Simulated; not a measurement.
## BP/AlN: a barrier between doped leads

How does the resistance of BP/AlN depend on the carrier density? The lead is BP zinc blende(001) and the layer set into it AlN zinc blende(001), on a common net of side 3.217 Å (+0.0 % and +3.4 % against typed lattice constants near PBE's). Layer spacings come from each crystal relaxed along the normal on that net, and the joins take bond lengths estimated from both crystals. The first steps treat the bulk crystals alone. PBEsol has lattice constants of its own, so the true strain differs.

Program: an electronic-structure code. Level of theory: PBEsol DFT, plane waves, PAW files, in the first sound run; inputs show where later runs differ. Results are calculated unless marked as measured.

### Step 1. The starting structure

It takes space group F-43m (No. 216, cubic). The conventional cell has a = 4.550 Å, b = 4.550 Å, c = 4.550 Å, α = 90.00°, β = 90.00°, γ = 90.00°. Nearest to B lie 4 P at 1.97 Å. Nearest to P lie 4 B at 1.97 Å. Farther neighbours are not listed.

### Step 2. Relaxing along the normal, strain -0.0001, crystal BP zinc blende(001)

The crystal is held to the common net and relaxed along the normal.

File input.yaml:

```yaml
crystal:
  lattice:
    - [3.217, 0.0, 0.0]
    - [0.0, 3.217, 0.0]
    - [0.0, 0.0, 4.5503324789]
  atoms:
    - { symbol: B, position: [0.0, 0.0, 0.0] }
    - { symbol: P, position: [0.5, 0.0, 0.25] }
    - { symbol: B, position: [0.5, 0.5, 0.5] }
    - { symbol: P, position: [0.0, 0.5, 0.75] }
kpoints:
  mp_grid: { grid: [8, 8, 6] }
scf:
  occupations: { method: fixed }
  max_iter: 120
hamiltonian:
  xc: pbesol
output: {}
relax:
  f_tol: 0.01
  max_steps: 40
  cell: { fix: [a, b, angles] }
```

Launch:

```console
dft run input.yaml --threads 4 --pin off --max-ram 16384MiB --backend cpu --events-out ev --progress --plain --runs-dir out
```

Numbers of over 12 decimals in the logs are rounded to 6 here.

What it wrote:

```text
Engine: dft, aarch64-unknown-linux-gnu
Pseudopotentials: kind: paw
Pseudopotential: B, paw, valence charge 3, recommended cutoff 420 eV (normal), B.paw
Pseudopotential: P, paw, valence charge 5, recommended cutoff 420 eV (normal), P.paw
Functional definition: PBEsol
  exchange = pbesol_x
  correlation = pbesol_c
Crystal: 4 atoms, lattice volume = 47.092 Å³
Basis set: ecut = 420 eV, 919 PW (Γ), exchange–correlation on 48×48×64 points (8 copies of the dense FFT grid, shifted against one another)
Bands: 12, of which v1, the nominal top of the filled ones, is band 8 counted from 1 (7 counted from 0)
Symmetry: 16 space group operations
Space group: I-4m2 (ITA 119), of the structure as read, at distance tolerance 3.6e-5 Å
k-points: 60 of 384 (time reversal used)
Non-local potential: B, projectors of the file, l = 0: 2, l = 1: 2, l = 2: 1
Non-local potential: P, projectors of the file, l = 0: 2, l = 1: 2, l = 2: 2
PAW form: soft (Blöchl's): semilocal exchange-correlation on the pseudo side does not see the compensation charge
PAW frozen core: B, regenerated for the run's functional, and the local potential with it (the file was generated under x = pbe(κ = 0.804, μ = 0.219515), c = pbe(β = 0.066725))
PAW frozen core: P, regenerated for the run's functional, and the local potential with it (the file was generated under x = pbe(κ = 0.804, μ = 0.219515), c = pbe(β = 0.066725))
PAW one-centre angular grid: B, 110 points (default); XC on 64 Gauss nodes
PAW one-centre angular grid: P, 110 points (default); XC on 64 Gauss nodes
Initial density: superposition of atomic densities (neutral atoms: chi_scale 0, normalization atom), corrected by the library's trained network
Initial wavefunctions: pseudopotential atomic-orbital guess
Functional: x = pbesol(κ = 0.804, μ = 0.123457), c = pbesol(β = 0.046)
SCF iter   1: F=—  HF=-1787.170626 eV  |F-HF|=—  |Δ(HF+E_count)|=         —  Δρ=4.34e-3  dr2=1.10e-2  ethr=1.77e-3  ⟨swp⟩=4.7  Hψ=4191  notcnv=0  defer=114
preconditioner: auto → none  [insulator: Δε(μ)=1.107 eV  Ē_g=10.701 eV  n_scr=6 (ndim 8)  ℏωp=21.6 eV  f_vac=0.000  ε∞_Penn≈5.1]
SCF iter   2: F=—  HF=-1787.168180 eV  |F-HF|=—  |Δ(HF+E_count)|=   2.45e-3  Δρ=1.45e-3  dr2=1.06e-3  ethr=6.87e-5  ⟨swp⟩=3.0  Hψ=1738  notcnv=0  defer=120
SCF iter   3: F=—  HF=-1787.167951 eV  |F-HF|=—  |Δ(HF+E_count)|=   2.30e-4  Δρ=4.98e-4  dr2=1.05e-4  ethr=6.63e-6  ⟨swp⟩=2.9  Hψ=1306  notcnv=0  defer=119
SCF iter   4: F=—  HF=-1787.167953 eV  |F-HF|=—  |Δ(HF+E_count)|=   1.81e-6  Δρ=1.05e-4  dr2=2.32e-6  ethr=6.54e-7  ⟨swp⟩=2.1  Hψ=1198  notcnv=0  defer=103
SCF iter   5: F=—  HF=-1787.167956 eV  |F-HF|=—  |Δ(HF+E_count)|=   3.41e-6  Δρ=1.69e-5  dr2=1.61e-7  ethr=1.45e-8  ⟨swp⟩=2.5  Hψ=1181  notcnv=0  defer=100
SCF iter   6: F=-1787.167956 eV  HF=-1787.167956 eV  |F-HF|=3.63e-9  |Δ(HF+E_count)|=   4.73e-8  Δρ=3.88e-6  dr2=6.33e-9  ethr=6.25e-10  ⟨swp⟩=4.2  Hψ=2410  notcnv=0
SCF 1 converged in 6 iterations: F = -1787.167956 eV  dr2 = 6.33e-9
  greatest PAW one-centre occupation: 0.771 electrons in one spin orbital (limit 2), on the P atom at site 3 (counted from 0), in its partial waves of l = 0
relax step   1: F+E_penalty+E_count = -1787.16795596 eV  Δ(F+E_penalty+E_count) = +0.000e0 eV  max|allowed force component| = 6.245e-17 eV/Å  Δτ_max = 0.0000 Å  P = -3.198 GPa  Ω = 47.092 Å³  fix = [a, b, alpha, beta, gamma]  reactions: a -3.165, b -3.165 GPa  (6 SCF iters, dr2 threshold 1.00e-7 eV, accepted)
Crystal: 4 atoms, lattice volume = 46.695 Å³
Basis set: ecut = 420 eV, 911 PW (Γ), exchange–correlation on 48×48×64 points (8 copies of the dense FFT grid, shifted against one another)
Initial density: handed on by an earlier stage of this run
Initial wavefunctions: those handed on with the density
iter 1 solved again at ethr=8.79e-6 eV; its pass at ethr=3.10e-3 eV (dr2=1.41e-3 eV) is discarded
SCF iter   1: F=—  HF=-1787.173312 eV  |F-HF|=—  |Δ(HF+E_count)|=         —  Δρ=1.55e-3  dr2=1.40e-3  ethr=8.79e-6  ⟨swp⟩=3.1  Hψ=4366  notcnv=0  defer=60
automatic band count: iteration 1 solves 11 bands in place of 12: the levels show a gap, and the empty bands left out lie too high to hold charge; the band table lists the bands solved (type scf.n_extra_bands for more)
preconditioner: auto → none  [insulator: Δε(μ)=1.016 eV  Ē_g=10.362 eV  n_scr=6 (ndim 8)  ℏωp=21.7 eV  f_vac=0.000  ε∞_Penn≈5.4]
SCF iter   2: F=—  HF=-1787.172869 eV  |F-HF|=—  |Δ(HF+E_count)|=   4.43e-4  Δρ=4.09e-4  dr2=7.27e-5  ethr=8.75e-6  ⟨swp⟩=2.2  Hψ=1159  notcnv=0  defer=60
SCF iter   3: F=—  HF=-1787.172857 eV  |F-HF|=—  |Δ(HF+E_count)|=   1.21e-5  Δρ=1.56e-4  dr2=8.34e-6  ethr=4.54e-7  ⟨swp⟩=2.7  Hψ=1184  notcnv=0  defer=55
SCF iter   4: F=-1787.172856 eV  HF=-1787.172856 eV  |F-HF|=6.70e-8  |Δ(HF+E_count)|=   3.67e-7  Δρ=2.79e-5  dr2=1.61e-7  ethr=2.50e-9  ⟨swp⟩=3.0  Hψ=2952  notcnv=0
SCF 2 converged in 4 iterations: F = -1787.172856 eV  dr2 = 1.61e-7
relax step   2: F+E_penalty+E_count = -1787.17285634 eV  Δ(F+E_penalty+E_count) = -4.900e-3 eV  max|allowed force component| = 9.021e-17 eV/Å  Δτ_max = 0.0000 Å  P = -1.838 GPa  Ω = 46.695 Å³  energy of the carried Pulay correction = +3.244e-4 eV  fix = [a, b, alpha, beta, gamma]  reactions: a -2.544, b -2.544 GPa  (4 SCF iters, dr2 threshold 4.00e-7 eV, accepted)
Crystal: 4 atoms, lattice volume = 46.636 Å³
iter 1 solved again at ethr=2.09e-7 eV; its pass at ethr=3.10e-3 eV (dr2=3.34e-5 eV) is discarded
SCF iter   1: F=—  HF=-1787.172992 eV  |F-HF|=—  |Δ(HF+E_count)|=         —  Δρ=2.43e-4  dr2=3.33e-5  ethr=2.09e-7  ⟨swp⟩=2.5  Hψ=4137  notcnv=0  defer=45
automatic band count: iteration 1 solves 11 bands in place of 12: the levels show a gap, and the empty bands left out lie too high to hold charge; the band table lists the bands solved (type scf.n_extra_bands for more)
preconditioner: auto → none  [insulator: Δε(μ)=0.985 eV  Ē_g=10.366 eV  n_scr=6 (ndim 8)  ℏωp=21.7 eV  f_vac=0.000  ε∞_Penn≈5.4]
SCF iter   2: F=—  HF=-1787.172985 eV  |F-HF|=—  |Δ(HF+E_count)|=   7.02e-6  Δρ=7.06e-5  dr2=1.92e-6  ethr=2.08e-7  ⟨swp⟩=2.2  Hψ=1064  notcnv=0  defer=46
SCF iter   3: F=-1787.172985 eV  HF=-1787.172985 eV  |F-HF|=1.29e-8  |Δ(HF+E_count)|=   2.36e-7  Δρ=2.88e-5  dr2=2.50e-7  ethr=2.50e-9  ⟨swp⟩=4.4  Hψ=2371  notcnv=0
SCF 3 converged in 3 iterations: F = -1787.172985 eV  dr2 = 2.50e-7
relax step   3: F+E_penalty+E_count = -1787.17298463 eV  Δ(F+E_penalty+E_count) = -1.283e-4 eV  max|allowed force component| = 3.018e-16 eV/Å  Δτ_max = 0.0000 Å  P = -1.631 GPa  Ω = 46.636 Å³  energy of the carried Pulay correction = +3.735e-4 eV  fix = [a, b, alpha, beta, gamma]  reactions: a -2.447, b -2.447 GPa  (3 SCF iters, dr2 threshold 4.00e-7 eV, accepted)
Initial wavefunctions: pseudopotential atomic-orbital guess (no wavefunctions were taken with the density)
iter 1 solved again at ethr=4.12e-7 eV; its pass at ethr=3.10e-3 eV (dr2=6.60e-5 eV) is discarded
SCF iter   1: F=—  HF=-1787.172614 eV  |F-HF|=—  |Δ(HF+E_count)|=         —  Δρ=3.92e-5  dr2=2.80e-7  ethr=4.12e-7  ⟨swp⟩=3.1  Hψ=6283  notcnv=0  defer=120
preconditioner: auto → none  [insulator: Δε(μ)=0.984 eV  Ē_g=10.766 eV  n_scr=6 (ndim 8)  ℏωp=21.7 eV  f_vac=0.000  ε∞_Penn≈5.1]
SCF iter   2: F=—  HF=-1787.172617 eV  |F-HF|=—  |Δ(HF+E_count)|=   2.82e-6  Δρ=1.93e-5  dr2=5.73e-8  ethr=1.75e-9  ⟨swp⟩=2.0  Hψ=989  notcnv=0  defer=109
SCF iter   3: F=—  HF=-1787.172617 eV  |F-HF|=—  |Δ(HF+E_count)|=   4.95e-8  Δρ=1.60e-6  dr2=4.24e-10  ethr=3.58e-10  ⟨swp⟩=2.0  Hψ=1183  notcnv=0  defer=110
SCF iter   4: F=-1787.172617 eV  HF=-1787.172617 eV  |F-HF|=2.41e-11  |Δ(HF+E_count)|=  4.27e-10  Δρ=2.60e-7  dr2=3.50e-11  ethr=1.00e-12  ⟨swp⟩=5.0  Hψ=2763  notcnv=0
SCF 4 converged in 4 iterations: F = -1787.172617 eV  dr2 = 3.50e-11
relax step   4: F+E_penalty+E_count = -1787.17261692 eV  Δ(F+E_penalty+E_count) = +3.677e-4 eV  max|allowed force component| = 3.192e-16 eV/Å  Δτ_max = 0.0000 Å  P = -1.640 GPa  Ω = 46.636 Å³  fix = [a, b, alpha, beta, gamma]  reactions: a -2.451, b -2.451 GPa  stress off target by 1.74e-2 GPa on what of the cell is left free  SCF on the basis re-selected at this cell (its energy is not comparable with the rows above)  (4 SCF iters)
basis re-selected at this cell: Δ(F+E_penalty+E_count) = +3.677e-4 eV, ΔP = -0.009 GPa vs the last step (what re-selecting the basis moved, of the pressure what is left beyond the Pulay correction that the steps carried, after the strain that the cell walked since its last selection, with what the two solves' SCF thresholds leave and, on support functions, any second-order correction that the steps lacked; it is no m [...]
SCF converged after 4 iterations
Free energy (F): -1787.172617 eV
Harris-Foulkes:  -1787.172617 eV  (|F-HF|=2.41e-11)
Internal energy: -1787.172617 eV  (E = F + TS)
E sigma→0 (E₀):  -1787.172617 eV
Fermi energy:    9.312223 eV
--- Per-component energies (eV) ---
  E_band       = 43.678246
  E_kinetic    = 242.958111
  E_local      = -135.075268  (includes V_loc(G=0)·N_el)
  E_nonlocal   = 90.442239
  E_hartree    = 33.415289
  E_xc         = -188.428615
  E_vxc        = -200.779713  (∫ρ·V_xc dr)
  E_paw        = -1259.244942  (= ΣΔE_a)
  E_vpaw       = -20.697691  (= ΣTr[D̂ρ^β])
  E_aug_tail   = 0.000001  (compensation charges beyond the density's cutoff)
  E_ewald      = -571.361045
  E_core_change = 0.121614  (= ΣΔE_core)
  E_smearing   = -0.000000  (= −TS)
  E_closure    = 0.000000  (closes the sum)
  Σ components = -1787.172617   (vs F -1787.172617, Δ=0.00e0)
--- Forces (eV/Å), atoms counted from 1 ---
  atom   1  B     -0.00000000    -0.00000000     0.00000000
  atom   2  P      0.00000000     0.00000000     0.00000000
  atom   3  B     -0.00000000    -0.00000000    -0.00000000
  atom   4  P      0.00000000     0.00000000     0.00000000
  max |Σ_I F_I| component: 3.61e-16 eV/Å
--- Stress (GPa, compression-positive) ---
       -2.450914      -0.000000       0.000000
       -0.000000      -2.450914      -0.000000
        0.000000       0.000000      -0.017388
  P = ⅓ Tr σ = -1.6397 GPa (-16.397 kbar)
--- Relaxed structure (3 steps of the walk, 3 accepted, 1 SCFs on fresh bases) ---
  F+E_penalty+E_count = -1787.17261692 eV   max|allowed force component| = 3.192e-16 eV/Å   (the final SCF, on the basis selected at the relaxed cell)
  cell:  # Å, volume = 46.6356 Å³
    - [3.217, 0.0, 0]
    - [0.0, 3.217, 0]
    - [0, 0, 4.506250]
  atoms:
    - { symbol: B, position: [0, 0, 0] }
    - { symbol: P, position: [0.500000, 0, 0.25] }
    - { symbol: B, position: [0.500000, 0.500000, 0.5] }
    - { symbol: P, position: [0, 0.500000, 0.75] }
```

The job ended after 2.2 s (4 threads of Arm Neoverse V2, shared host; peak memory 0.35 GiB; 7.9 s of CPU time).

Relaxation path:

| step | energy less that of the first step (eV) | largest force component (eV/Å) | pressure (GPa) | volume (Å³) |
| --- | --- | --- | --- | --- |
| 1 | 0.0000 | 0.0000 | -3.20 | 47.09 |
| 2 | -0.0049 | 0.0000 | -1.84 | 46.70 |
| 3 | -0.0050 | 0.0000 | -1.63 | 46.64 |
| 4* | -0.0047 | 0.0000 | -1.64 | 46.64 |

Relaxation steps marked * repeat the geometry before them on a plane-wave basis chosen anew for their cell, so energy and pressure can jump there.

Forces are held to the 16 operations that the run works with; a distortion that breaks them can't arise in this run.

| cell as run | before | after | change |
| --- | --- | --- | --- |
| a (Å) | 3.217 | 3.217 | +0.0 % |
| b (Å) | 3.217 | 3.217 | +0.0 % |
| c (Å) | 4.550 | 4.506 | -1.0 % |
| volume (Å³/atom) | 11.77 | 11.66 | -1.0 % |

The relaxed structure:

```xyz
4
Lattice="3.2170 0.0000 0.0000 0.0000 3.2170 0.0000 0.0000 0.0000 4.5062" Properties=species:S:1:pos:R:3 pbc="T T T"
B     0.0000    0.0000    0.0000
P     1.6085    0.0000    1.1266
B     1.6085    1.6085    2.2531
P     0.0000    1.6085    3.3797
```

Numbers from this step:

```
free energy  : -1787.1726 eV
Fermi energy : 9.312 eV
pressure     : -1.640 GPa
```

### Step 3. Band edges, strain -0.0001, crystal BP zinc blende(001)

The band edges of this cell are searched, off the mesh as well.

Edit input.yaml of step 2 so:

```diff
@@ -4,3 +4,3 @@
     - [0.0, 3.217, 0.0]
-    - [0.0, 0.0, 4.5503324789]
+    - [0.0, 0.0, 4.5062497146]
   atoms:
@@ -12,2 +12,3 @@
   mp_grid: { grid: [8, 8, 6] }
+  band_path: { path: [VBM, CBM], npoints: 24 }
 scf:
@@ -17,6 +18,7 @@
   xc: pbesol
-output: {}
-relax:
-  f_tol: 0.01
-  max_steps: 40
-  cell: { fix: [a, b, angles] }
+output:
+  eigenvalues: true
+checkpoint:
+  write: BP.run
+  compress: false
+  write_wavefunctions: false
```

What it wrote:

```text
[...]
Crystal: 4 atoms, lattice volume = 46.636 Å³
Basis set: ecut = 420 eV, 911 PW (Γ)
Bands: 12, of which v1, the nominal top of the filled ones, is band 8 counted from 1 (7 counted from 0)
Symmetry: 16 space group operations
[...]
k-points: 60 of 384 (time reversal used)
[...]
SCF iter   1: F=—  HF=-1787.175334 eV  |F-HF|=—  |Δ(HF+E_count)|=         —  Δρ=4.38e-3  dr2=1.09e-2  ethr=1.77e-3  ⟨swp⟩=4.8  Hψ=4212  notcnv=0  defer=115
[...]
SCF iter   6: F=-1787.172616 eV  HF=-1787.172616 eV  |F-HF|=3.57e-9  |Δ(HF+E_count)|=   5.00e-8  Δρ=3.87e-6  dr2=6.21e-9  ethr=6.25e-10  ⟨swp⟩=5.8  Hψ=3490  notcnv=0
SCF 1 converged in 6 iterations: F = -1787.172616 eV  dr2 = 6.21e-9
[...]
NSCF: frozen V_eff on 40 k-points
[...]
SCF converged after 6 iterations
Free energy (F): -1787.172616 eV
[...]
Internal energy: -1787.172616 eV  (E = F + TS)
E sigma→0 (E₀):  -1787.172616 eV
Fermi energy:    9.312215 eV
[...]
--- Band table (eV; the first three rows and the last of 60) ---
  k-point 0: bands = [... 4 lower, 5.0402, 9.2199, 9.2199, 9.3122, 10.4049, 10.6793, 12.5811, 12.6338]
  k-point 1: bands = [... 4 lower, 5.2003, 8.5794, 8.5794, 8.7525, 10.2958, 11.2275, 12.2458, 13.4535]
  k-point 2: bands = [... 4 lower, 5.6750, 7.3856, 7.4613, 7.4613, 10.4534, 11.5636, 12.3849, 15.0952]
  k-point 59: bands = [... 4 lower, 3.5046, 3.5046, 3.6977, 3.6977, 14.5717, 14.5717, 16.0012, 16.0012]
```

It took 2.2 s on 4 threads; peak memory 0.33 GiB.

Numbers from this step:

* gap on the k-mesh: 0.9836 eV
* gap on path: 0.9835 eV, by band count; negative where bands overlap
* edge places on path: 0, 0.2360 1/A along the path

The electronic bands at the labelled points (eV, zero at the Fermi level (highest filled level under fixed occupations); v1 is the highest filled band, c1 the lowest empty one):

| point | v4 | v3 | v2 | v1 | c1 | c2 | c3 | c4 |
| --- | --- | --- | --- | --- | --- | --- | --- | --- |
| VBM | -4.27 | -0.09 | -0.09 | 0.00 | 1.09 | 1.37 | 3.27 | 3.32 |
| halfway | -4.23 | -0.29 | -0.29 | -0.15 | 1.03 | 1.55 | 3.17 | 3.56 |
| CBM | -4.11 | -0.75 | -0.75 | -0.58 | 0.98 | 1.93 | 2.92 | 4.16 |

The electronic bands as a text plot (rows in eV, shown from -8.0 to 3.3 only; labels by their first letter):

```
    3.1 |++++++++++++++++++++++++++++++++++++++++++++++++++++++++
    2.6 |
    2.1 |                                                       +
    1.7 |               ++++++++++++++++++++++++++++++++++++++++
    1.2 |++++++++++++++++++++++++++++++++++++++++++++++++++++++++
    0.7 |
    0.3 |
   -0.2 |**************************************************
   -0.7 |                                      ******************
   -1.2 |
   -1.6 |
   -2.1 |
   -2.6 |
   -3.0 |
   -3.5 |
   -4.0 |                             ***************************
   -4.5 |*****************************
   -4.9 |
   -5.4 |
   -5.9 |
   -6.3 |
   -6.8 |
   -7.3 |                                                     ***
   -7.8 |                                    *****************
         V                                                      C
```

The searched edges give 0.983 eV, as on the mesh.

[end of part 1 of 4]

[Logs are printed without paths, hosts, clocks, repeated set-up lines and the standing remarks that a program may print on its own settings, such as how far it seeks lower states.]

[Hosts, paths, dates, database ids (printed as entryN), source tags and the programs' standing remarks are cut or masked in the printed files.]
